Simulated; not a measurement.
# Au(111) / 1 layer Ag(111) / Au(111): resistance against film thickness

How does the resistance across the layers grow with the film in Au(111) / 1 layer Ag(111) / Au(111)?

Main program and level: unnamed code; plane-wave DFT, PBEsol, PAW files; ballistic transport by layer matching (Landauer), zero bias; PAW set soft_1.

## 1. The structure

The cell holds 9 atoms: 8 Au and 1 Ag. Cell: a = 2.884 Å, b = 2.884 Å, c = 21.205 Å, α = 90.0°, β = 90.0°, γ = 120.0°. It derives from Au and Ag. Regions: lead, 8 atoms (8 Au); films, 1 atom (1 Ag). The structure is stacked along c, and the current runs across the ab planes.

## 2. With 1 layer

The film is laid into the lead at the lead's in-plane lattice, and the cell closes on the lead's own image. The mesh across the current, 30×30, is finer than the density's, because channels open and close sharply across the zone. Energies from -1 to 1 eV in steps of 0.036 eV cover the slope of the Fermi function at 300 K, so the program can form a conductance.

The input, input.yaml:

```yaml
crystal:
  lattice:
    - [2.8837582304, 0.0, 0.0]
    - [-1.4418791152, 2.4974078859, 0.0]
    - [0.0, 0.0, 21.2050052816]
  atoms:
    - { symbol: Au, position: [0.0, 0.0, 0.0555194093] }
    - { symbol: Au, position: [0.3333333333, 0.6666666667, 0.1665582279] }
    - { symbol: Au, position: [0.6666666667, 0.3333333333, 0.2775970466] }
    - { symbol: Au, position: [0.0, 0.0, 0.3886358652] }
    - { symbol: Ag, position: [0.3333333333, 0.6666666667, 0.5] }
    - { symbol: Au, position: [0.6666666667, 0.3333333333, 0.6113641348] }
    - { symbol: Au, position: [0.0, 0.0, 0.7224029534] }
    - { symbol: Au, position: [0.3333333333, 0.6666666667, 0.8334417721] }
    - { symbol: Au, position: [0.6666666667, 0.3333333333, 0.9444805907] }
kpoints:
  mp_grid: { grid: [15, 15, 2] }
hamiltonian:
  xc: pbesol
  pseudopotentials: { kind: paw, paw: { folder: soft_1 }, xc_functional: pbe }
scf:
  occupations: { method: fermi_dirac, width: 0.1 }
output:
  transmission: { leads: [[0, 1]], kmesh: [30, 30], e_range: [-1.0, 1.0], de: 0.036 }
  write_potential: true
  write_density: true
  volumetric_format: npy
  elf: true
```

The run is started by

```sh
dft run input.yaml --threads 4 --pin off --max-ram 8192MiB --backend cpu --events-out ev --progress --plain --runs-dir out
```

Numbers of over 12 decimals in the logs are rounded to 6 here.

What it wrote:

```text
Engine: dft, x86_64-unknown-linux-gnu
Pseudopotentials: kind: paw
Pseudopotential: Au, paw, valence charge 19, recommended cutoff 420 eV (normal), soft_1/Au.paw
Pseudopotential: Ag, paw, valence charge 19, recommended cutoff 420 eV (normal), soft_1/Ag.paw
Functional definition: PBEsol
  exchange = pbesol_x
  correlation = pbesol_c
Crystal: 9 atoms, lattice volume = 152.717 Å³
Basis set: ecut = 420 eV, 2987 PW (Γ)
Bands: 103, of which v1, the nominal top of the filled ones, is band 86 counted from 1 (85 counted from 0)
Symmetry: 12 space group operations
Space group: P-3m1 (ITA 164), of the structure as read, at distance tolerance 5.3e-5 Å
k-points: 54 of 450
Non-local potential: Au, projectors of the file, l = 0: 3, l = 1: 2, l = 2: 2, l = 3: 1
Non-local potential: Ag, projectors of the file, l = 0: 3, l = 1: 2, l = 2: 2, l = 3: 1
PAW form: soft (Blöchl's): semilocal exchange-correlation on the pseudo side does not see the compensation charge
PAW frozen core: Au, regenerated for the run's functional, and the local potential with it (the file was generated under x = pbe(κ = 0.804, μ = 0.219515), c = pbe(β = 0.066725))
PAW frozen core: Ag, regenerated for the run's functional, and the local potential with it (the file was generated under x = pbe(κ = 0.804, μ = 0.219515), c = pbe(β = 0.066725))
PAW one-centre angular grid: Au, 590 points (default); XC on 64 Gauss nodes
PAW one-centre angular grid: Ag, 590 points (default); XC on 64 Gauss nodes
Initial density: superposition of atomic densities (chi_scale 0.1, normalization cell, long waves of neutral atoms (reshape's long-wave potential 8.85 eV rms, cloud 2.81 Å wide))
Initial wavefunctions: pseudopotential atomic-orbital guess
Functional: x = pbesol(κ = 0.804, μ = 0.123457), c = pbesol(β = 0.046)
SCF iter   1: F=—  HF=-111601.390795 eV  |F-HF|=—  |Δ(HF+E_count)|=         —  Δρ=1.07e-1  dr2=6.04e1  ethr=3.10e-3  ⟨swp⟩=5.4  Hψ=17710  notcnv=0  defer=170
preconditioner: auto → Kerker (q_TF=auto, 2.780 Å⁻¹)  [metal: Δε(μ)=0.010 eV  Ē_g=10.564 eV  σ=0.100 eV  W_gap=0.02  n_scr=60 (ndim 8)  ℏωp=29.9 eV  f_vac=0.000  D(μ)=3.54/eV (n_scr^D=12)]
SCF iter   2: F=—  HF=-111596.299481 eV  |F-HF|=—  |Δ(HF+E_count)|=    5.09e0  Δρ=5.43e-2  dr2=2.67e1  ethr=3.10e-3  ⟨swp⟩=2.3  Hψ=9674  notcnv=0  defer=378
SCF iter   3: F=—  HF=-111593.595981 eV  |F-HF|=—  |Δ(HF+E_count)|=    2.70e0  Δρ=1.29e-2  dr2=4.61e0  ethr=3.10e-3  ⟨swp⟩=2.9  Hψ=9244  notcnv=0  defer=386
SCF iter   4: F=—  HF=-111593.230522 eV  |F-HF|=—  |Δ(HF+E_count)|=   3.65e-1  Δρ=6.55e-3  dr2=4.60e-1  ethr=2.70e-3  ⟨swp⟩=1.7  Hψ=6529  notcnv=0  defer=396
SCF iter   5: F=—  HF=-111593.180026 eV  |F-HF|=—  |Δ(HF+E_count)|=   5.05e-2  Δρ=3.08e-3  dr2=8.70e-2  ethr=2.69e-4  ⟨swp⟩=1.9  Hψ=7710  notcnv=0  defer=417
SCF iter   6: F=—  HF=-111593.172885 eV  |F-HF|=—  |Δ(HF+E_count)|=   7.14e-3  Δρ=9.37e-4  dr2=9.01e-3  ethr=5.09e-5  ⟨swp⟩=1.2  Hψ=5437  notcnv=0  defer=416
SCF iter   7: F=—  HF=-111593.172138 eV  |F-HF|=—  |Δ(HF+E_count)|=   7.47e-4  Δρ=3.49e-4  dr2=1.18e-3  ethr=5.27e-6  ⟨swp⟩=1.0  Hψ=5394  notcnv=0  defer=416
SCF iter   8: F=—  HF=-111593.171928 eV  |F-HF|=—  |Δ(HF+E_count)|=   2.10e-4  Δρ=1.14e-4  dr2=9.77e-5  ethr=6.90e-7  ⟨swp⟩=2.0  Hψ=5785  notcnv=0  defer=416
SCF iter   9: F=—  HF=-111593.171904 eV  |F-HF|=—  |Δ(HF+E_count)|=   2.44e-5  Δρ=3.87e-5  dr2=1.38e-5  ethr=5.71e-8  ⟨swp⟩=1.6  Hψ=5829  notcnv=0  defer=416
SCF iter  10: F=—  HF=-111593.171903 eV  |F-HF|=—  |Δ(HF+E_count)|=   9.72e-7  Δρ=1.41e-5  dr2=9.34e-7  ethr=8.09e-9  ⟨swp⟩=1.1  Hψ=5151  notcnv=0  defer=416
SCF iter  11: F=—  HF=-111593.171903 eV  |F-HF|=—  |Δ(HF+E_count)|=   1.28e-7  Δρ=5.89e-6  dr2=2.63e-7  ethr=5.46e-10  ⟨swp⟩=2.6  Hψ=8943  notcnv=0  defer=416
SCF iter  12: F=-111593.171903 eV  HF=-111593.171903 eV  |F-HF|=3.57e-8  |Δ(HF+E_count)|=   3.33e-8  Δρ=2.18e-6  dr2=3.87e-8  ethr=5.85e-11  ⟨swp⟩=10.4  Hψ=20210  notcnv=0
SCF 1 converged in 12 iterations: F = -111593.171903 eV  dr2 = 3.87e-8
  greatest PAW one-centre occupation: 1.001 electrons in one spin orbital (limit 2), on the Ag atom at site 4 (counted from 0), in its partial waves of l = 0
transmission: 319 of 3185 steps passed
transmission: 638 of 3185 steps passed
[...]
transmission: 3185 of 3185 steps passed
SCF converged after 12 iterations
Free energy (F): -111593.171903 eV
Harris-Foulkes:  -111593.171903 eV  (|F-HF|=3.57e-8)
Internal energy: -111593.091291 eV  (E = F + TS)
E sigma→0 (E₀):  -111593.131597 eV
Entropy (-TS):   -0.080612 eV (-8.957 meV/atom)
Fermi energy:    20.166941 eV
--- Per-component energies (eV) ---
  E_band       = -1917.172633
  E_kinetic    = 5089.731908
  E_local      = -15637.953227  (includes V_loc(G=0)·N_el)
  E_nonlocal   = 846.496271
  E_hartree    = 6878.969111
  E_xc         = -1870.524337
  E_vxc        = -2288.834012  (∫ρ·V_xc dr)
  E_paw        = -80610.442524  (= ΣΔE_a)
  E_vpaw       = -3684.560138  (= ΣTr[D̂ρ^β])
  E_aug_tail   = 0.013771  (compensation charges beyond the density's cutoff)
  E_ewald      = -26292.181219
  E_core_change = 2.798956  (= ΣΔE_core)
  E_smearing   = -0.080612  (= −TS)
  E_closure    = -0.000000  (closes the sum)
  Σ components = -111593.171903   (vs F -111593.171903, Δ=0.00e0)
--- Band table (eV; the first three rows and the last of 54) ---
  k-point 0: bands = [... 82 lower, 17.5940, 17.5940, 17.9789, 17.9789, 18.1048, 18.1048, 18.4337, 18.5050, ... 13 higher]
  k-point 1: bands = [... 82 lower, 17.2822, 17.7359, 17.7359, 17.8924, 17.8924, 18.1310, 18.1310, 19.1288, ... 13 higher]
  k-point 2: bands = [... 82 lower, 17.3649, 17.6572, 17.7055, 17.9359, 18.0165, 18.1325, 19.2432, 19.3181, ... 13 higher]
  k-point 53: bands = [... 82 lower, 22.5875, 22.6544, 22.6544, 22.6668, 23.0101, 23.3581, 23.3581, 24.1381, ... 13 higher]
--- Transmission ---
  basis      : 61 plane waves across, 35 finite elements along
  points     : 91, standing for a mesh of 30 x 30
  filling    : by the input's occupations and mesh, since the crystals that have channels conduct as metals do. If one of these is a semiconductor, that mesh has misplaced its level
  energies   : 56 from -1.000000 to 0.980000 eV about the Fermi level, 0.036000 eV apart; the leads are filled to 0.000000 eV, and channels, transmission and decay are at 0.008000 eV
  crystal 0  : Au1, at the sites [0, 1], period 2.3546 Å, over 18.84 Å; its Hamiltonian steps by up to 3.3 meV
    offset         : up to 0.0000 Å between an atom of the period and one for which it stands
    filled         : 29.9 meV over the level at which it is neutral
    channels       : 7.966667e-1 a spin
    conductance    : 8.5491e14 S/m² at 300 K; may be off by some 0.0 % by where its bands' edges are placed, 4.2 % from the k-mesh, 0.2 % from the distance to neutral
    slowest decay  : 0.0873 /Å at (0.0667, 0.0000)
  junction   : crystal 0 to crystal 0, 0.70 to 19.55 Å
    transmission   : 7.450891e-1 a spin
    conductance    : 7.9912e14 S/m² at 300 K (7.4848e14 on every other point, 7.9905e14 on every other energy)
    error estimate : 0.0 % from the energy spacing and 0.0 % from band edges of the leads and from resonances (wavevectors taken as independent; lower de), 4.4 % from the k-mesh, 0.1 % from the steps of its leads' Hamiltonians or their offsets (lay more layers), 0.2 % from the distance to neutral
    resistance     : 8.1671e-5 Ω µm² beyond half of each lead's own
```

Wall time 69 s (4 threads of Intel Xeon Platinum 8375C at 2.90GHz (Ice Lake), shared host); peak memory 0.97 GiB.

Reading the cycles: dr2 is the Hartree energy of the density residual (eV), the measure of convergence; HF is the Harris–Foulkes estimate of the energy, which meets the free energy F at convergence.

This step gave:

```yaml
free_energy: -111593.1719 eV
energy_at_zero_smearing: -111593.1316 eV
fermi_energy: 20.17 eV
cell_area: 7.202 Å²
step_of_the_lead_s_potential: 3.3 meV
ballistic_conductance_of_the_lead: 8.55e14 S/m²
estimated_errors_of_the_lead_s_conductance: 0, 4.2, 0.2 % (band edges, k-mesh, distance from neutral)
lead_conductance_per_cell: 0.7946 G₀
conductance_of_the_junction: 7.99e14 S/m²
junction_conductance_per_cell: 0.7428 G₀
estimated_errors_of_the_junction_s_conductance: 0, 0, 4.4, 0.1, 0.2 % (energy step, band edges, k-mesh, leads' steps, distance from neutral)
area_resistance_that_the_stack_adds_contact_term_taken_off_spin_by_spin: 0.08167 fΩ m²
```

Per spin. Transmission, zone mean against energy, zero at the Fermi level:

energy (eV), transmission, zone mean and a bar from the least value:
```
   -1.000      0.607 
   -0.928      0.631 ###
   -0.856      0.642 #####
   -0.784      0.648 ######
   -0.712      0.667 ########
   -0.676      0.669 #########
   -0.604      0.671 #########
   -0.532      0.683 ##########
   -0.460      0.679 ##########
   -0.388      0.697 ############
   -0.316      0.730 #################
   -0.244      0.728 ################
   -0.172      0.731 #################
   -0.100      0.732 #################
   -0.028      0.745 ###################
    0.008      0.745 ###################
    0.080      0.732 #################
    0.152      0.742 ##################
    0.224      0.792 #########################
    0.260      0.793 #########################
    0.296      0.786 ########################
    0.368      0.787 #########################
    0.440      0.788 #########################
    0.512      0.789 #########################
    0.584      0.788 #########################
    0.656      0.771 ######################
    0.692      0.780 ########################
    0.764      0.802 ###########################
    0.836      0.817 #############################
    0.908      0.826 ##############################
    0.980      0.827 ##############################
```

Per spin. Table of open channels, zone mean, lead by energy, zero at the Fermi level:

| energy (eV) | open channels, zone mean, lead |
| --- | --- |
| -1.000 | 0.657 |
| -0.928 | 0.683 |
| -0.856 | 0.697 |
| -0.784 | 0.703 |
| -0.712 | 0.73 |
| -0.676 | 0.723 |
| -0.604 | 0.723 |
| -0.532 | 0.737 |
| -0.460 | 0.743 |
| -0.388 | 0.75 |
| -0.316 | 0.79 |
| -0.244 | 0.783 |
| -0.172 | 0.783 |
| -0.100 | 0.783 |
| -0.028 | 0.797 |
| 0.008 | 0.797 |
| 0.080 | 0.783 |
| 0.152 | 0.797 |
| 0.224 | 0.843 |
| 0.296 | 0.837 |
| 0.368 | 0.837 |
| 0.440 | 0.837 |
| 0.512 | 0.837 |
| 0.584 | 0.837 |
| 0.656 | 0.823 |
| 0.692 | 0.837 |
| 0.764 | 0.85 |
| 0.836 | 0.863 |
| 0.908 | 0.873 |
| 0.980 | 0.873 |

Transmission over k1 and k2. At 0.0080 eV from the Fermi level.

Ten even steps from '_' (0.000) to '@' (1.000), each cell a mean:
```
%%##@@@@@@@@@@@@@@@@@@@@@@@@@@##%%%%@@__________________**@@
%%@@@@@@@@@@@@@@@@@@@@@@@@@@@@@@@@%%%%____________________==
@@@@@@@@@@@@@@@@@@@@@@@@@@@@@@@@@@@@@@##____________________
@@@@@@@@@@@@@@@@@@@@@@@@@@@@@@@@@@@@@@@@@@--________________
@@@@@@@@@@@@@@@@@@@@@@@@@@@@@@@@@@@@@@@@@@@@++______________
@@@@@@@@@@@@@@@@@@@@@@@@@@@@@@@@@@@@@@@@@@@@@@%%..__________
@@@@@@@@@@@@@@@@@@@@@@@@@@@@@@@@@@@@@@@@@@@@@@@@@@--________
@@@@@@@@@@@@@@@@@@@@@@@@@@@@@@@@@@@@@@@@@@@@@@@@@@@@**______
%%@@@@@@@@@@@@@@@@@@@@@@@@######@@@@@@@@@@@@@@@@@@@@@@%%%%%%
%%@@@@@@@@@@@@@@@@@@@@@@@@______++@@@@@@@@@@@@@@@@@@@@@@%%%%
%%##@@@@@@@@@@@@@@@@@@@@@@________::@@@@@@@@@@@@@@@@@@@@@@##
%%%%%%@@@@@@@@@@@@@@@@@@@@@@::______@@@@@@@@@@@@@@@@@@@@@@@@
%%@@%%@@@@@@@@@@@@@@@@@@@@@@@@++++++@@@@@@@@@@@@@@@@@@@@@@@@
@@......%%@@@@@@@@@@@@@@@@@@@@@@@@@@@@@@@@@@@@@@@@@@@@@@@@@@
@@________**@@@@@@@@@@@@@@@@@@@@@@@@@@@@@@@@@@@@@@@@@@@@@@@@
@@__________--@@@@@@@@@@@@@@@@@@@@@@@@@@@@@@@@@@@@@@@@@@@@@@
@@____________..%%@@@@@@@@@@@@@@@@@@@@@@@@@@@@@@@@@@@@@@@@@@
@@________________++@@@@@@@@@@@@@@@@@@@@@@@@@@@@@@@@@@@@@@@@
@@__________________--@@@@@@@@@@@@@@@@@@@@@@@@@@@@@@@@@@@@@@
%%..____________________%%@@@@@@@@@@@@@@@@@@@@@@@@@@@@@@@@@@
%%@@==__________________@@%%%%%%@@@@@@@@@@@@@@@@@@@@@@@@@@%%
%%%%%%**################%%%%%%##%%%%%%@@@@@@@@@@@@@@@@%%%%##
```
Columns: k1 (b1) from -0.5 to 0.467; rows upwards: k2 (b2) from -0.5 to 0.467.

Open channels over k1 and k2. At 0.0080 eV from the Fermi level.

Ten even steps from '_' (0.00) to '@' (1.00), each cell a mean:
```
@@@@@@@@@@@@@@@@@@@@@@@@@@@@@@@@@@@@@@__________________##@@
@@@@@@@@@@@@@@@@@@@@@@@@@@@@@@@@@@@@@@____________________==
@@@@@@@@@@@@@@@@@@@@@@@@@@@@@@@@@@@@@@##____________________
@@@@@@@@@@@@@@@@@@@@@@@@@@@@@@@@@@@@@@@@@@--________________
@@@@@@@@@@@@@@@@@@@@@@@@@@@@@@@@@@@@@@@@@@@@**______________
@@@@@@@@@@@@@@@@@@@@@@@@@@@@@@@@@@@@@@@@@@@@@@%%..__________
@@@@@@@@@@@@@@@@@@@@@@@@@@@@@@@@@@@@@@@@@@@@@@@@@@--________
@@@@@@@@@@@@@@@@@@@@@@@@@@@@@@@@@@@@@@@@@@@@@@@@@@@@**______
@@@@@@@@@@@@@@@@@@@@@@@@@@######@@@@@@@@@@@@@@@@@@@@@@@@@@@@
@@@@@@@@@@@@@@@@@@@@@@@@@@______++@@@@@@@@@@@@@@@@@@@@@@@@@@
@@@@@@@@@@@@@@@@@@@@@@@@@@________::@@@@@@@@@@@@@@@@@@@@@@@@
@@@@@@@@@@@@@@@@@@@@@@@@@@@@::______@@@@@@@@@@@@@@@@@@@@@@@@
@@@@@@@@@@@@@@@@@@@@@@@@@@@@@@++++++@@@@@@@@@@@@@@@@@@@@@@@@
@@......@@@@@@@@@@@@@@@@@@@@@@@@@@@@@@@@@@@@@@@@@@@@@@@@@@@@
@@________**@@@@@@@@@@@@@@@@@@@@@@@@@@@@@@@@@@@@@@@@@@@@@@@@
@@__________--@@@@@@@@@@@@@@@@@@@@@@@@@@@@@@@@@@@@@@@@@@@@@@
@@____________..%%@@@@@@@@@@@@@@@@@@@@@@@@@@@@@@@@@@@@@@@@@@
@@________________++@@@@@@@@@@@@@@@@@@@@@@@@@@@@@@@@@@@@@@@@
@@__________________--@@@@@@@@@@@@@@@@@@@@@@@@@@@@@@@@@@@@@@
@@..____________________@@@@@@@@@@@@@@@@@@@@@@@@@@@@@@@@@@@@
@@@@==__________________@@@@@@@@@@@@@@@@@@@@@@@@@@@@@@@@@@@@
@@@@@@##################@@@@@@@@@@@@@@@@@@@@@@@@@@@@@@@@@@@@
```
Columns: k1 (b1) from -0.5 to 0.467; rows upwards: k2 (b2) from -0.5 to 0.467.

Electrostatic potential energy in the ca plane at fractional y = 0.667, with atoms of Au and Ag within 0.2 Å of it. With pseudopotentials it is smooth inside the atoms' cores, unlike the true potential.

Ten even steps from '0' (-21 eV) to '9' (23 eV), each cell a mean:
```
47999989998634799743589999999975358986447999
47999989998534799743589999999975358986346999
78997556899766899876799975679987678998668998
89983001699988999988999733348999899999889984
99960000389999999999999536536999999999999971
99960000389999999999998436636999999999999971
99972001599999999999999633347999899999999984
78997446899867899876799865579987679998678998
```
Columns run along c (16.0 Å, from fractional 0.07 to 0.82 of the cell; values clipped at the 3rd and 97th percentile), rows up along a (2.9 Å). Atoms in or near the plane, at fractional coordinates: Au at (0.17, 0.33), Ag at (0.50, 0.33).

Valence density in the ca plane at fractional y = 0.667, with atoms of Au and Ag within 0.2 Å of it. It is the smooth field of the valence electrons, not physical close to the nuclei.

Ten steps, logarithmic in the rise over the least value, from '0' (0 e/Å³) to '9' (18 e/Å³), each cell a mean:
```
42101111012344211244320011100124432123443101
42101111012344311244320001100124432123443101
32112443211233211233210124321123321112332112
11125776311121100112111367752111210001211124
10136898520010000001001489973100100000110126
00137898520010000001001489973100100000000136
11125776411111100111111368752111110001111124
32113443211233211233210134421112321112332112
```
Columns run along c (16.0 Å, from fractional 0.07 to 0.82 of the cell), rows up along a (2.9 Å). Atoms in or near the plane, at fractional coordinates: Au at (0.17, 0.33), Ag at (0.50, 0.33).

ELF in the ca plane at fractional y = 0.667, with atoms of Au and Ag within 0.2 Å of it. It is the smooth field of the valence electrons, not physical close to the nuclei.

Values, 5 rows by 16 columns, each cell a mean:
```
0.32 0.20 0.22 0.21 0.40 0.26 0.33 0.35 0.18 0.16 0.20 0.38 0.29 0.30 0.38 0.20
0.27 0.26 0.33 0.22 0.33 0.23 0.29 0.30 0.19 0.27 0.19 0.32 0.25 0.26 0.31 0.22
0.21 0.40 0.57 0.26 0.21 0.16 0.19 0.21 0.29 0.56 0.23 0.22 0.17 0.17 0.21 0.31
0.20 0.43 0.64 0.27 0.20 0.14 0.17 0.20 0.31 0.65 0.25 0.21 0.15 0.16 0.20 0.33
0.24 0.31 0.42 0.23 0.28 0.21 0.25 0.26 0.22 0.37 0.20 0.28 0.22 0.23 0.27 0.25
```
Columns run along c (16.0 Å, from fractional 0.07 to 0.82 of the cell), rows up along a (2.9 Å). Atoms in or near the plane, at fractional coordinates: Au at (0.17, 0.33), Ag at (0.50, 0.33).

The lead's potential steps by 3.3 meV from period to period, small in itself. The program estimates the junction's conductance to 4.4 % from the k-mesh, 0.2 % from the leads' distance from neutral and 0.1 % from their steps.

By hand: 1/G − 1/G_lead = 1/0.7991 − 1/0.8549 = 0.0817 fΩ m² with G in 10¹⁵ S/m².

[end of part 1 of 2]

[Logs are printed without paths, hosts, clocks, repeated set-up lines and the standing remarks that a program may print on its own settings, such as how far it seeks lower states.]

[Hosts, paths, dates, database ids (printed as entryN), source tags and the programs' standing remarks are cut or masked in the printed files.]
